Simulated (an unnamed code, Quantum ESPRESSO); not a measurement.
# Quantum ESPRESSO and the unnamed code on the carriers of Na3TeCl (invented, antiperovskite type)

Wanted: the same band-edge quantities of Na3TeCl (invented, antiperovskite type) from two programs at one cell.

Calculated with Quantum ESPRESSO 7.5 and the unnamed code; DFT PBEsol, scalar-relativistic, plane waves, GBRV ultrasoft pseudopotentials, in the first sound run; inputs show where later runs differ.

### 1. The starting structure

It takes space group Pm-3m (No. 221, cubic). Conventional cell: a = 5.753 Å, b = 5.753 Å, c = 5.753 Å, α = 90.00°, β = 90.00°, γ = 90.00°. Cl has 12 Na at 4.07 Å nearest. Nearest to Te lie 6 Na at 2.88 Å. Nearest to Na lie 2 Te at 2.88 Å. Farther neighbours and most contacts between anions are not listed.

### 2. Ground state, Quantum ESPRESSO

The self-consistent density of the unstrained cell, on which its band runs build.

Input file scf.in:

```
&control
   calculation = 'scf'
   prefix = 'x'
   outdir = './tmp'
   pseudo_dir = './pseudo'
   tprnfor = .true.
   tstress = .true.
/
&system
   ibrav = 0
   nat = 5
   ntyp = 3
   ecutwfc = 45.0
   ecutrho = 270.0
   occupations = 'fixed'
   nbnd = 22
/
&electrons
   conv_thr = 1.0d-12
   mixing_beta = 0.7
   electron_maxstep = 100
/
ATOMIC_SPECIES
 Cl     35.4500  Cl.upf
 Te    127.6000  Te.upf
 Na     22.9898  Na.upf
CELL_PARAMETERS angstrom
     5.753333132    0.000000000    0.000000000
     0.000000000    5.753333132    0.000000000
     0.000000000    0.000000000    5.753333132
ATOMIC_POSITIONS crystal
 Cl     0.000000000   0.000000000   0.000000000
 Te     0.500000000   0.500000000   0.500000000
 Na     0.500000000   0.500000000   0.000000000
 Na     0.500000000   0.000000000   0.500000000
 Na     0.000000000   0.500000000   0.500000000
K_POINTS automatic
 4 4 4 0 0 0
```

Command:

```
$ OMP_NUM_THREADS=1 mpirun -n 4 pw.x -nk 4 -in scf.in > scf.out
```

The log of the run:

```text
Program PWSCF v.7.5

     This program is part of the open-source Quantum ESPRESSO suite
     for quantum simulation of materials; please cite
         "P. Giannozzi et al., J. Phys.:Condens. Matter 21 395502 (2009);
         "P. Giannozzi et al., J. Phys.:Condens. Matter 29 465901 (2017);
         "P. Giannozzi et al., J. Chem. Phys. 152 154105 (2020);
     in publications or presentations arising from this work. More details at

     Message from routine setup:
     using ibrav=0 with symmetry is DISCOURAGED, use correct ibrav instead

     G-vector sticks info
     --------------------
     sticks:   dense  smooth     PW     G-vecs:    dense   smooth      PW
     Sum        2545    1693    489                96177    52299    8217

     Using Slab Decomposition

     bravais-lattice index     =            0
     lattice parameter (alat)  =      10.8722  a.u.
     unit-cell volume          =    1285.1540 (a.u.)^3
     number of atoms/cell      =            5
     number of atomic types    =            3
     number of electrons       =        40.00
     number of Kohn-Sham states=           22
     kinetic-energy cutoff     =      45.0000  Ry
     charge density cutoff     =     270.0000  Ry
     scf convergence threshold =      1.0E-12
     mixing beta               =       0.7000
     number of iterations used =            8  plain     mixing
     Exchange-correlation= SLA  PW   PSX  PSC
                           (   1   4  10   8   0   0   0)

     celldm(1)=  10.872224  celldm(2)=   0.000000  celldm(3)=   0.000000
     celldm(4)=   0.000000  celldm(5)=   0.000000  celldm(6)=   0.000000

     crystal axes: (cart. coord. in units of alat)
               a(1) = (   1.000000   0.000000   0.000000 )
               a(2) = (   0.000000   1.000000   0.000000 )
               a(3) = (   0.000000   0.000000   1.000000 )

     reciprocal axes: (cart. coord. in units 2 pi/alat)
               b(1) = (  1.000000  0.000000  0.000000 )
               b(2) = (  0.000000  1.000000  0.000000 )
               b(3) = (  0.000000  0.000000  1.000000 )

     PseudoPot. # 1 for Cl read from file:
     ./pseudo/Cl.upf
     Pseudo is Ultrasoft + core correction, Zval =  7.0
     Using radial grid of  909 points,  6 beta functions with:
                l(1) =   0
                l(2) =   0
                l(3) =   1
                l(4) =   1
                l(5) =   2
                l(6) =   2
     Q(r) pseudized with  8 coefficients,  rinner =    1.300   1.300   1.300
                                                       1.300   1.300

     PseudoPot. # 2 for Te read from file:
     ./pseudo/Te.upf
     Pseudo is Ultrasoft + core correction, Zval =  6.0
     Using radial grid of  891 points,  5 beta functions with:
                l(1) =   0
                l(2) =   0
                l(3) =   1
                l(4) =   1
                l(5) =   2
     Q(r) pseudized with  6 coefficients,  rinner =    1.800   1.800   1.800
                                                       1.800   1.800

     PseudoPot. # 3 for Na read from file:
     ./pseudo/Na.upf
     Pseudo is Ultrasoft, Zval =  9.0
     Using radial grid of  819 points,  5 beta functions with:
                l(1) =   0
                l(2) =   0
                l(3) =   1
                l(4) =   1
                l(5) =   2
     Q(r) pseudized with  8 coefficients,  rinner =    1.250   1.250   1.250
                                                       1.250   1.250

     atomic species   valence    mass     pseudopotential
     Cl                7.00    35.45000     Cl( 1.00)
     Te                6.00   127.60000     Te( 1.00)
     Na                9.00    22.98980     Na( 1.00)

     48 Sym. Ops., with inversion, found

   Cartesian axes

     site n.     atom                  positions (alat units)
         1        Cl     tau(   1) = (   0.0000000   0.0000000   0.0000000  )
         2        Te     tau(   2) = (   0.5000000   0.5000000   0.5000000  )
         3        Na     tau(   3) = (   0.5000000   0.5000000   0.0000000  )
         4        Na     tau(   4) = (   0.5000000   0.0000000   0.5000000  )
         5        Na     tau(   5) = (   0.0000000   0.5000000   0.5000000  )

     number of k points=    10
                       cart. coord. in units 2pi/alat
        k(    1) = (   0.0000000   0.0000000   0.0000000), wk =   0.0312500
        k(    2) = (   0.0000000   0.0000000   0.2500000), wk =   0.1875000
        k(    3) = (   0.0000000   0.0000000  -0.5000000), wk =   0.0937500
        k(    4) = (   0.0000000   0.2500000   0.2500000), wk =   0.3750000
        k(    5) = (   0.0000000   0.2500000  -0.5000000), wk =   0.3750000
        k(    6) = (   0.0000000  -0.5000000  -0.5000000), wk =   0.0937500
        k(    7) = (   0.2500000   0.2500000   0.2500000), wk =   0.2500000
        k(    8) = (   0.2500000   0.2500000  -0.5000000), wk =   0.3750000
        k(    9) = (   0.2500000  -0.5000000  -0.5000000), wk =   0.1875000
        k(   10) = (  -0.5000000  -0.5000000  -0.5000000), wk =   0.0312500

     Dense  grid:    96177 G-vectors     FFT dimensions: (  60,  60,  60)

     Smooth grid:    52299 G-vectors     FFT dimensions: (  48,  48,  48)

     Initial potential from superposition of free atoms

     starting charge      39.9805, renormalised to      40.0000

     negative rho (up, down):  1.529E-02 0.000E+00
     Starting wfcs are   23 randomized atomic wfcs

     per-process dynamical memory:    69.2 Mb

     Self-consistent Calculation

     iteration #  1     ecut=    45.00 Ry     beta= 0.70
     Davidson diagonalization with overlap
     ethr =  1.00E-02,  avg # of iterations =  3.1

     Threshold (ethr) on eigenvalues was too large:
     Diagonalizing with lowered threshold

     Davidson diagonalization with overlap
     ethr =  6.83E-04,  avg # of iterations =  1.6

     negative rho (up, down):  1.577E-02 0.000E+00

     total energy              =    -345.38466094 Ry
     estimated scf accuracy    <       0.25760803 Ry

     iteration #  2     ecut=    45.00 Ry     beta= 0.70
     Davidson diagonalization with overlap
     ethr =  6.44E-04,  avg # of iterations =  2.7

     negative rho (up, down):  1.482E-02 0.000E+00

     total energy              =    -345.45351131 Ry
     estimated scf accuracy    <       0.08937451 Ry

     iteration #  3     ecut=    45.00 Ry     beta= 0.70
     Davidson diagonalization with overlap
     ethr =  2.23E-04,  avg # of iterations =  2.9

     negative rho (up, down):  1.468E-02 0.000E+00

     total energy              =    -345.47067332 Ry
     estimated scf accuracy    <       0.00284099 Ry

     iteration #  4     ecut=    45.00 Ry     beta= 0.70
     Davidson diagonalization with overlap
     ethr =  7.10E-06,  avg # of iterations =  6.0

     negative rho (up, down):  1.462E-02 0.000E+00

     total energy              =    -345.47176168 Ry
     estimated scf accuracy    <       0.00090754 Ry

     iteration #  5     ecut=    45.00 Ry     beta= 0.70
     Davidson diagonalization with overlap
     ethr =  2.27E-06,  avg # of iterations =  2.0

     negative rho (up, down):  1.467E-02 0.000E+00

     total energy              =    -345.47186286 Ry
     estimated scf accuracy    <       0.00006272 Ry

     iteration #  6     ecut=    45.00 Ry     beta= 0.70
     Davidson diagonalization with overlap
     ethr =  1.57E-07,  avg # of iterations =  2.9

     negative rho (up, down):  1.471E-02 0.000E+00

     total energy              =    -345.47187951 Ry
     estimated scf accuracy    <       0.00000409 Ry

     iteration #  7     ecut=    45.00 Ry     beta= 0.70
     Davidson diagonalization with overlap
     ethr =  1.02E-08,  avg # of iterations =  3.9

     negative rho (up, down):  1.470E-02 0.000E+00

     total energy              =    -345.47188069 Ry
     estimated scf accuracy    <       0.00000327 Ry

     iteration #  8     ecut=    45.00 Ry     beta= 0.70
     Davidson diagonalization with overlap
     ethr =  8.17E-09,  avg # of iterations =  2.0

     negative rho (up, down):  1.470E-02 0.000E+00

     total energy              =    -345.47188140 Ry
     estimated scf accuracy    <          1.4E-09 Ry

     iteration #  9     ecut=    45.00 Ry     beta= 0.70
     Davidson diagonalization with overlap
     ethr =  3.59E-12,  avg # of iterations =  9.6

     negative rho (up, down):  1.470E-02 0.000E+00

     total energy              =    -345.47188144 Ry
     estimated scf accuracy    <          6.9E-09 Ry

     iteration # 10     ecut=    45.00 Ry     beta= 0.70
     Davidson diagonalization with overlap
     ethr =  3.59E-12,  avg # of iterations =  3.0

     negative rho (up, down):  1.470E-02 0.000E+00

     total energy              =    -345.47188144 Ry
     estimated scf accuracy    <          1.2E-11 Ry

     iteration # 11     ecut=    45.00 Ry     beta= 0.70
     Davidson diagonalization with overlap
     ethr =  1.00E-13,  avg # of iterations =  3.9

     negative rho (up, down):  1.470E-02 0.000E+00

     total energy              =    -345.47188144 Ry
     estimated scf accuracy    <          3.8E-11 Ry

     iteration # 12     ecut=    45.00 Ry     beta= 0.70
     Davidson diagonalization with overlap
     ethr =  1.00E-13,  avg # of iterations =  2.0

     negative rho (up, down):  1.470E-02 0.000E+00

     End of self-consistent calculation

          k = 0.0000 0.0000 0.0000 (  6619 PWs)   bands (ev):

   -50.9161 -50.9155 -50.9155 -23.0156 -23.0156 -23.0156 -23.0131 -23.0131
   -23.0131 -22.9846 -22.9846 -22.9846 -12.3755  -9.0849  -0.9643  -0.9643
    -0.9643  -0.2986  -0.2986  -0.2986   2.2455   4.4177

          k = 0.0000 0.0000 0.2500 (  6559 PWs)   bands (ev):

   -50.9160 -50.9156 -50.9155 -23.0151 -23.0151 -23.0151 -23.0133 -23.0133
   -23.0131 -22.9855 -22.9848 -22.9848 -12.3738  -9.0594  -1.0521  -0.8892
    -0.8892  -0.6812  -0.3702  -0.3702   2.8921   4.7887

          k = 0.0000 0.0000-0.5000 (  6528 PWs)   bands (ev):

   -50.9159 -50.9157 -50.9155 -23.0146 -23.0143 -23.0143 -23.0137 -23.0137
   -23.0131 -22.9865 -22.9851 -22.9851 -12.3721  -9.0335  -1.1374  -0.9740
    -0.7800  -0.7800  -0.4764  -0.4764   3.7773   4.5600

          k = 0.0000 0.2500 0.2500 (  6568 PWs)   bands (ev):

   -50.9160 -50.9156 -50.9155 -23.0162 -23.0147 -23.0143 -23.0139 -23.0134
   -23.0118 -22.9896 -22.9851 -22.9816 -12.3723  -9.0332  -1.2014  -0.9810
    -0.8362  -0.7327  -0.4052  -0.3927   3.3305   4.6639

          k = 0.0000 0.2500-0.5000 (  6558 PWs)   bands (ev):

   -50.9159 -50.9157 -50.9156 -23.0166 -23.0141 -23.0140 -23.0138 -23.0137
   -23.0110 -22.9918 -22.9853 -22.9804 -12.3708  -9.0064  -1.3126  -1.2110
    -0.7692  -0.5873  -0.4669  -0.4540   4.0706   4.0895

          k = 0.0000-0.5000-0.5000 (  6536 PWs)   bands (ev):

   -50.9157 -50.9157 -50.9157 -23.0177 -23.0138 -23.0138 -23.0137 -23.0137
   -23.0099 -22.9946 -22.9856 -22.9784 -12.3694  -8.9788  -1.4268  -1.4268
    -0.7584  -0.4495  -0.4495  -0.4312   3.6872   4.2543

          k = 0.2500 0.2500 0.2500 (  6571 PWs)   bands (ev):

   -50.9159 -50.9156 -50.9156 -23.0165 -23.0157 -23.0157 -23.0122 -23.0122
   -23.0115 -22.9938 -22.9817 -22.9817 -12.3709  -9.0066  -1.0982  -1.0888
    -1.0888  -0.5522  -0.5099  -0.5099   3.7678   5.0634

          k = 0.2500 0.2500-0.5000 (  6546 PWs)   bands (ev):

   -50.9158 -50.9157 -50.9156 -23.0168 -23.0164 -23.0159 -23.0120 -23.0112
   -23.0109 -22.9964 -22.9819 -22.9799 -12.3695  -8.9796  -1.2904  -1.1999
    -0.8540  -0.7500  -0.5607  -0.4467   4.2067   4.6371

          k = 0.2500-0.5000-0.5000 (  6536 PWs)   bands (ev):

   -50.9157 -50.9157 -50.9157 -23.0177 -23.0166 -23.0166 -23.0110 -23.0110
   -23.0099 -22.9994 -22.9811 -22.9784 -12.3683  -8.9523  -1.2945  -1.2945
    -0.8455  -0.7318  -0.6004  -0.6004   4.0868   4.9268

          k =-0.5000-0.5000-0.5000 (  6488 PWs)   bands (ev):

   -50.9157 -50.9157 -50.9157 -23.0177 -23.0177 -23.0177 -23.0099 -23.0099
   -23.0099 -23.0026 -22.9784 -22.9784 -12.3671  -8.9252  -0.9881  -0.9881
    -0.9881  -0.9264  -0.9264  -0.9264   4.6172   4.6172

     highest occupied, lowest unoccupied level (ev):    -0.2986    2.2455

!    total energy              =    -345.47188144 Ry
     estimated scf accuracy    <          1.4E-13 Ry

     The total energy is the sum of the following terms:
     one-electron contribution =    -288.76384385 Ry
     hartree contribution      =     150.33883207 Ry
     xc contribution           =     -66.10267318 Ry
     ewald contribution        =    -140.94419648 Ry

     convergence has been achieved in  12 iterations

     negative rho (up, down):  1.470E-02 0.000E+00

     Forces acting on atoms (cartesian axes, Ry/au):

     atom    1 type  1   force =     0.00000000    0.00000000    0.00000000
     atom    2 type  2   force =     0.00000000    0.00000000    0.00000000
     atom    3 type  3   force =     0.00000000    0.00000000    0.00000000
     atom    4 type  3   force =     0.00000000    0.00000000    0.00000000
     atom    5 type  3   force =     0.00000000    0.00000000    0.00000000

     Total force =     0.000000     Total SCF correction =     0.000000

     Computing stress (Cartesian axis) and pressure

     negative rho (up, down):  1.470E-02 0.000E+00
          total   stress  (Ry/bohr**3)                   (kbar)     P=       -0.20
  -0.00000134   0.00000000   0.00000000           -0.20        0.00        0.00
   0.00000000  -0.00000134   0.00000000            0.00       -0.20        0.00
   0.00000000   0.00000000  -0.00000134            0.00        0.00       -0.20

     Writing all to output data dir ./tmp/x.save/ :
     XML data file, charge density, pseudopotentials, collected wavefunctions

   JOB DONE.
```

Wall time 18 s (4 MPI ranks of Intel Xeon Platinum 8488C (Sapphire Rapids), shared host); peak memory 0.18 GiB.

This step gave:

```
free energy                  : -4700.3844 eV
energy per atom              : -940.0769 eV
volume per atom              : 38.09 Å³
pressure                     : -0.02 GPa
gap on the ground-state mesh : 2.544 eV
```

At this level the gap is 2.54 eV on the k-mesh of the self-consistent run, which can miss the band edges.

(Part 1 of 5 ends here.)

[Launcher and loader lines and one remark on files are left out of these logs.]

[Logs are printed without paths, hosts, clocks, repeated set-up lines and the standing remarks that a program may print on its own settings, such as how far it seeks lower states.]

[Hosts, paths, dates, database ids (printed as entryN), source tags and the programs' standing remarks are cut or masked in the printed files.]
